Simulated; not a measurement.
# Calculated records

```xyz
22
Lattice="1.653 -2.338 0.000 1.653 2.338 0.000 0.000 0.000 65.508" Properties=species:S:1:pos:R:3 subject="Gap series from Nb(110) / 4.75 Å vacuum / Nb(110)" method="plane-wave DFT, PBE, PAW files; density and current solved under bias between two reservoirs (Landauer), atoms on ideal sites; PAW set soft_1" program="unnamed code" settings_of_one_run="cutoff 420 eV, 7×7×1 k-mesh, Fermi-Dirac occupations, smearing width 0.1 eV, left face Nb(110), right face Nb(110), gap 4.75 A, plane to plane, PAW set soft 1" cost="3 runs, 40 min in all on 4 threads of Arm Neoverse V1, shared host (the runs of this entry)" notes="The program’s warnings: xc potential rough in thin density. That is far under a work function; overlap of the surface potentials can’t be assumed to explain it, and resonant states of the two faces may carry the current." i_v_at_0p6_v_gap_3p25_a="0.5590 G0 per cell" i_v_at_0p6_v_gap_4p75_a="0.2071 G0 per cell" i_v_at_0p6_v_gap_6p5_a="0.02374 G0 per cell" decay_constant_beta_over_all_gaps="0.979 Å⁻¹" decay_constant_beta_between_the_two_widest_gaps="1.24 Å⁻¹" apparent_barrier_2beta_2_8m_from_the_widest_gaps="1.46 eV"
Nb    0.000    0.000    7.000
Nb    1.653    0.000    9.338
Nb    0.000    0.000   11.676
Nb    1.653    0.000   14.014
Nb    0.000    0.000   16.352
Nb    1.653    0.000   18.690
Nb    0.000    0.000   21.027
Nb    1.653    0.000   23.365
Nb    0.000    0.000   25.703
Nb    1.653    0.000   28.041
Nb    0.000    0.000   30.379
Nb    0.000    0.000   35.129
Nb    1.653    0.000   37.467
Nb    0.000    0.000   39.805
Nb    1.653    0.000   42.143
Nb    0.000    0.000   44.481
Nb    1.653    0.000   46.819
Nb    0.000    0.000   49.157
Nb    1.653    0.000   51.494
Nb    0.000    0.000   53.832
Nb    1.653    0.000   56.170
Nb    0.000    0.000   58.508
```

[Logs are printed without paths, hosts, clocks, repeated set-up lines and the standing remarks that a program may print on its own settings, such as how far it seeks lower states.]

[Hosts, paths, dates, database ids (printed as entryN), source tags and the programs' standing remarks are cut or masked in the printed files.]
